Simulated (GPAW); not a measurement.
Computed results, one entry a study.

```cif
data_mo4n
_symmetry_space_group_name_H-M 'P 1'
_symmetry_Int_Tables_number 1
_cell_length_a 2.7280
_cell_length_b 2.7280
_cell_length_c 26.2890
_cell_angle_alpha 90.000
_cell_angle_beta 90.000
_cell_angle_gamma 70.529
_cell_volume 184.45
loop_
_atom_site_label
_atom_site_type_symbol
_atom_site_fract_x
_atom_site_fract_y
_atom_site_fract_z
_atom_site_occupancy
Mo1 Mo 0.00000 0.00000 0.34235 1
Mo2 Mo 0.50000 0.50000 0.42708 1
Mo3 Mo 0.00000 0.00000 0.51191 1
Mo4 Mo 0.50000 0.50000 0.60135 1
N5 N 0.00000 0.00000 0.64103 1
_calc_subject 'N/Mo(110): converging a work function'
_calc_method 'GPAW, PAW setups; slab in vacuum (and 1 further level or step)'
_calc_program 'GPAW 26.7.0'
_calc_settings_of_one_run 'mode pw, cutoff 500 eV, PBE, k mesh (12, 12), fermi-dirac smearing, smearing width 0.1 eV, nbands 140, dipole on, probe 6.8 Å'
_calc_cost '10 runs, 2.5 h in all on 1 thread of Arm Neoverse N1, shared host (the runs of this entry)'
_calc_notes 'The in-plane lattice was kept as typed, which isn’t the functional’s own and leaves some strain; spin-orbit coupling and temperature are left out.'
_calc_work_function_upper_and_lower_face '6.139 and 4.567 eV'
_calc_dipole_along_the_normal '-0.0609 e Å'
```

[Logs are printed without paths, hosts, clocks, repeated set-up lines and the standing remarks that a program may print on its own settings, such as how far it seeks lower states.]

[Hosts, paths, dates, database ids (printed as entryN), source tags and the programs' standing remarks are cut or masked in the printed files.]
